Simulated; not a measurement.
# 2H-WOS bilayer (AA) in a perpendicular field, part 2 of 2

Wanted: the out-of-plane response of the 2H-WOS bilayer (AA). A positive field points along +c.

Plane-wave DFT, r2SCAN-D4, built-in PAW (the session's first sound run).

So far. Step 7 (Atoms held, field -0.3 V/Å): The dipole is -0.251 e·Å, -0.116 e·Å from its value without field, and the gap 0.558 eV.

## Step 8: Response, atoms held

This step: plane-wave DFT, r2SCAN-D4, built-in PAW; response to a field along the normal, atoms held.

The dipoles give the slope, and the difference of two potentials shows where the field is screened.

This step gave:

```yaml
equivalent_conductor_thickness_p_eps_0ae: 9.635 Å
distance_between_the_outer_atoms: 8.907 Å
```

The dipole of the cell by applied field:

```
applied field (V/Å)  dipole of the cell (e·Å)
             -0.300                    -0.251
             -0.100                    -0.176
              0.000                    -0.135
              0.100                   -0.0934
              0.500                    0.0793
```

Local field over the applied field, running mean. From the potentials at -0.1 and 0.1 V/Å; running mean over 2.5 Å. The local field over applied field by z:

```
z (Å)  local field over applied field
  4.5                           0.999
  5.0                           0.997
  5.5                           0.991
  6.0                           0.973
  6.5                           0.924
  7.0                           0.821
  7.5                           0.667
  8.0                           0.492
  8.5                           0.313
  9.0                           0.172
  9.5                          0.0902
 10.0                          0.0503
 10.5                          0.0444
 11.0                          0.0664
 11.5                           0.102
 12.0                           0.150
 12.5                           0.207
 13.0                           0.238
 13.5                           0.235
 14.0                           0.198
 14.5                           0.136
 15.0                          0.0790
 15.5                          0.0441
 16.0                          0.0339
 16.5                          0.0472
 17.0                           0.103
 17.5                           0.202
 18.0                           0.353
 18.5                           0.528
 19.0                           0.703
 19.5                           0.848
 20.0                           0.944
 20.5                           0.983
 21.0                           0.995
 21.5                           0.999
 22.0                           1.000
 22.5                           1.000
```

Electrons, planar mean, per unit field. Table of induced electron density by z:

```
z (Å)  induced electron density (e/Å³ per V/Å)
  4.5                                   3.3e-6
  5.0                                   1.1e-5
  5.5                                   3.5e-5
  6.0                                   1.1e-4
  6.5                                   3.6e-4
  7.0                                  0.00102
  7.5                                  0.00241
  8.0                                  0.00361
  8.5                                  0.00188
  9.0                                  0.00123
  9.5                                   2.6e-4
 10.0                                  -8.9e-4
 10.5                                  0.00101
 11.0                                  -4.3e-4
 11.5                                  -6.7e-4
 12.0                                  -7.4e-4
 12.5                                 -0.00137
 13.0                                  -3.9e-4
 13.5                                   5.2e-4
 14.0                                  0.00128
 14.5                                  0.00105
 15.0                                   5.8e-4
 15.5                                   2.9e-4
 16.0                                  -7.3e-4
 16.5                                  -9.6e-5
 17.0                                   2.6e-4
 17.5                                 -0.00193
 18.0                                 -0.00123
 18.5                                 -0.00384
 19.0                                 -0.00231
 19.5                                  -7.9e-4
 20.0                                  -2.3e-4
 20.5                                  -6.0e-5
 21.0                                  -1.5e-5
 21.5                                  -4.1e-6
 22.0                                  -1.1e-6
 22.5                                  -2.9e-7
```

The smaller of the gaps on the path and on the k-mesh, counted as 0 under 0.03 eV. Table of gap by applied field:

```
applied field (V/Å)  gap (eV)
             -0.300     0.558
             -0.100     0.246
              0.000     0.149
              0.100    0.0814
              0.500         0
```

By hand: between -0.1 and 0.1 V/Å the dipole changes by 0.08224 e·Å, a slope of 0.4112 e·Å²/V. A perfect conductor of thickness t has p = ε₀AEt, so t = 180.95 × 0.4112 / 7.723 = 9.64 Å (e/ε₀ = 180.95 V·Å, A in Å²).

The induced dipole is that of a conductor 9.64 Å thick.

## Step 9: Varying the input: basis.xc_grid = 2 and hamiltonian.xc = "revpbe"

This step: plane-wave DFT, r2SCAN-D4, built-in PAW, but for the change named below.

A run with a changed input: it repeats the earlier run at 0.1 V/Å with basis.xc_grid to 2 and hamiltonian.xc from r2scan to revpbe.

input.yaml reads:

```yaml
crystal:
  lattice:
    - [2.9861847617, 0.0, 0.0]
    - [-1.4930923809, 2.586111864, 0.0]
    - [0.0, 0.0, 26.9071145233]
  atoms:
    - { symbol: S, position: [0.3333333333, 0.6666666667, 0.3344840262] }
    - { symbol: W, position: [0.0, 0.0, 0.3948375392] }
    - { symbol: O, position: [0.3333333333, 0.6666666667, 0.4377633092] }
    - { symbol: S, position: [0.3333333333, 0.6666666667, 0.5622363602] }
    - { symbol: W, position: [0.0, 0.0, 0.6226006356] }
    - { symbol: O, position: [0.3333333333, 0.6666666667, 0.6655159738] }
kpoints:
  mp_grid: { grid: [18, 18, 1] }
  band_path:
    path: [[0, 0, 0], [0.5, 0, 0], [0.33333333, 0.33333333, 0], [0, 0, 0]]
    npoints: 16
hamiltonian:
  xc: revpbe
  dispersion: d4
scf:
  occupations: { method: fermi_dirac, width: 0.05 }
  convergence: { dr2_threshold: 1.0e-10 }
efield:
  axis: 3
  dipole_correction: true
  ramp_position: 0.939
  ramp_width: 0.1074
  amplitude: 0.1
output:
  write_potential: true
  write_density: true
  volumetric_format: npy
basis:
  xc_grid: 2
```

Started as:

```
dft run input.yaml --threads 4 --pin off --max-ram 6144MiB --backend cpu --events-out ev --progress --plain --runs-dir out
```

Elapsed: 10 s, on 4 threads of Intel Xeon Platinum 8375C at 2.90GHz (Ice Lake), shared host; peak memory 0.69 GiB; 40 s of CPU time.

This step gave:

```
energy at zero smearing            : -23740.0934 eV
dipole along the normal            : -0.08264 e·Å
gap along the path                 : 0.08674 eV
smallest direct gap along the path : 0.8921 eV
gap, the smaller of path and mesh  : 0.08674 eV
```

Electronic bands along the path, in eV, zero at the Fermi level of the run, which the smearing sets inside the gap:

```
  point  band 23  band 24  band 25  band 26  band 27  band 28  band 29  band 30
      Γ    -2.35    -2.35    -1.51    -0.04     0.85     0.85     1.40     1.40
halfway    -3.04    -2.75    -2.73    -1.30     0.46     0.84     1.46     2.01
      M    -3.20    -2.85    -2.45    -1.45     1.03     1.53     2.10     2.50
halfway    -3.80    -3.18    -2.63    -1.17     0.60     1.60     2.06     2.58
      K    -4.36    -3.32    -2.52    -1.06     0.05     1.51     1.64     2.57
halfway    -3.51    -2.86    -2.70    -1.36     0.30     1.16     1.44     1.84
      Γ    -2.35    -2.35    -1.51    -0.04     0.85     0.85     1.40     1.40
```

```
                               quantity  this run  earlier run  difference
          dipole along the normal (e·Å)  -0.08264     -0.09338       0.011
                gap along the path (eV)   0.08674      0.08144      0.0053
smallest direct gap along the path (eV)    0.8921       0.9895      -0.097
```

What moves beyond 0.01 in its unit (for the dipole 0.5 % and 5e-5 e·Å): dipole along the normal (+0.0107 e·Å) and smallest direct gap along the path (-0.0974 eV).

## Step 10: Varying the input

This step: plane-wave DFT, r2SCAN-D4, built-in PAW.

Another changed input: it repeats the earlier run at 0.1 V/Å with scf.convergence.dr2_threshold from 1e-10 to 0.0001 and scf.occupations.width from 0.05 to 0.025.

input.yaml, as its differences from that of step 9:

```diff
@@ -18,7 +18,7 @@
 hamiltonian:
-  xc: revpbe
+  xc: r2scan
   dispersion: d4
 scf:
-  occupations: { method: fermi_dirac, width: 0.05 }
-  convergence: { dr2_threshold: 1.0e-10 }
+  occupations: { method: fermi_dirac, width: 0.025 }
+  convergence: { dr2_threshold: 0.0001 }
 efield:
@@ -33,3 +33 @@
   volumetric_format: npy
-basis:
-  xc_grid: 2
```

It took 17 s on 4 threads; peak memory 1.1 GiB.

```
                     quantity  this run  earlier run  difference
dipole along the normal (e·Å)  -0.09402     -0.09338     -6.5e-4
```

It moves by -0.000646 e·Å.

The change shows in the results, which are not taken further.

## Step 11: Results

| Property | Result |
| --- | --- |
| gap without field | 0.149 eV |
| ionisation energy, upper face | 6.59 eV |
| electron affinity, upper face | 6.44 eV |
| step between the vacuum levels | 3.17 eV |
| equivalent conductor thickness, atoms held | 9.64 Å |

In words: The induced dipole equals that of a perfect conductor 9.64 Å thick, while the outer atoms lie 8.91 Å apart; an out-of-plane ε follows only once a thickness t is chosen, by 1 − 1/ε = 9.64 Å / t. The two faces differ: the vacuum level above lies 3.17 eV higher than the one below. The gap of 0.15 eV is closed at 0.5 V/Å. With the field reversed the gap is 0.56 eV at -0.3 V/Å. Semilocal functionals give gaps that are too small, and excitons are not included. Spin-orbit coupling is left out, which matters for the bands of elements this heavy.

[Logs are printed without paths, hosts, clocks, repeated set-up lines and the standing remarks that a program may print on its own settings, such as how far it seeks lower states.]

[Hosts, paths, dates, database ids (printed as entryN), source tags and the programs' standing remarks are cut or masked in the printed files.]

[Maps of the electrostatic potential energy from the program leave out the sawtooth potential of an applied field or a dipole correction, so their vacuum need not be flat; planar profiles and work functions include it.]
